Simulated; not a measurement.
Computed results, one entry a study.

**Rh-Re-Re-Rh stack of (100) layers: electron–phonon coupling and resistivity**

The cell holds 4 atoms: 2 Rh and 2 Re. Its edges and angles: a = 2.722 Å, b = 2.722 Å, c = 35.467 Å, α = 90.0°, β = 90.0°, γ = 90.0°. Vacuum lies along c.

```xyz
4
Lattice="2.7217 0.0000 0.0000 0.0000 2.7217 0.0000 0.0000 0.0000 35.4665" Properties=species:S:1:pos:R:3
Rh    0.0000    0.0000    5.5973
Re    1.3608    1.3608    7.3693
Re    0.0000    0.0000    9.4640
Rh    1.3608    1.3608   11.2360
```

* method: DFT PBE, scalar-relativistic, plane waves, PAW; PAW set soft_1
* program: unnamed code
* settings of one run: cutoff 420 eV, 9×9×1 k-mesh, Methfessel-Paxton occupations, smearing width 0.2 eV, 20×20×1 scattering mesh, 3×3×1 q-mesh, PAW set soft 1
* cost: 9 runs, 50 min in all on 4 threads of Arm Neoverse V2, shared host (the runs of this entry)
* notes: Values taken over the cell’s volume include its vacuum. The program’s warnings: symmetry narrowed by fft grid. The resistivity is not converged: the component that moves most changes by 11 % between the two finest meshes at 300 K. No spin–orbit coupling, which matters for Re. The structure is a hand-built model. In the run quoted no mode is imaginary at the wavevectors of the 3×3×1 mesh; wavevectors off that mesh are interpolated. Only scattering by harmonic phonons counts; impurities, grain boundaries and thermal expansion are left out. The structure was built by hand as an ordered model, and its stability against other phases was not tested.
* run: PBE, q 3×3×1, k 9×9×1, scattering 20×20×1 (scattering mesh 20×20×1)
* coupling constant λ: 0.633
* log mean phonon energy ħω_log: 15.6 meV
* states at the Fermi level: 2.18 states/eV/spin/cell
* sheet resistance at 300 K: 145 Ω per square
* change between its two finest scattering meshes: λ 6 %, resistivity at 300 K 11 %
* time of that run: 10 min

On the last rung that gave a resistivity at the base settings (q 3×3×1, k 9×9×1, scattering 20×20×1), Rh-Re-Re-Rh stack of (100) layers has λ = 0.63 and a phonon-limited sheet resistance of 145 Ω per square at 300 K.

[Logs are printed without paths, hosts, clocks, repeated set-up lines and the standing remarks that a program may print on its own settings, such as how far it seeks lower states.]

[Hosts, paths, dates, database ids (printed as entryN), source tags and the programs' standing remarks are cut or masked in the printed files.]
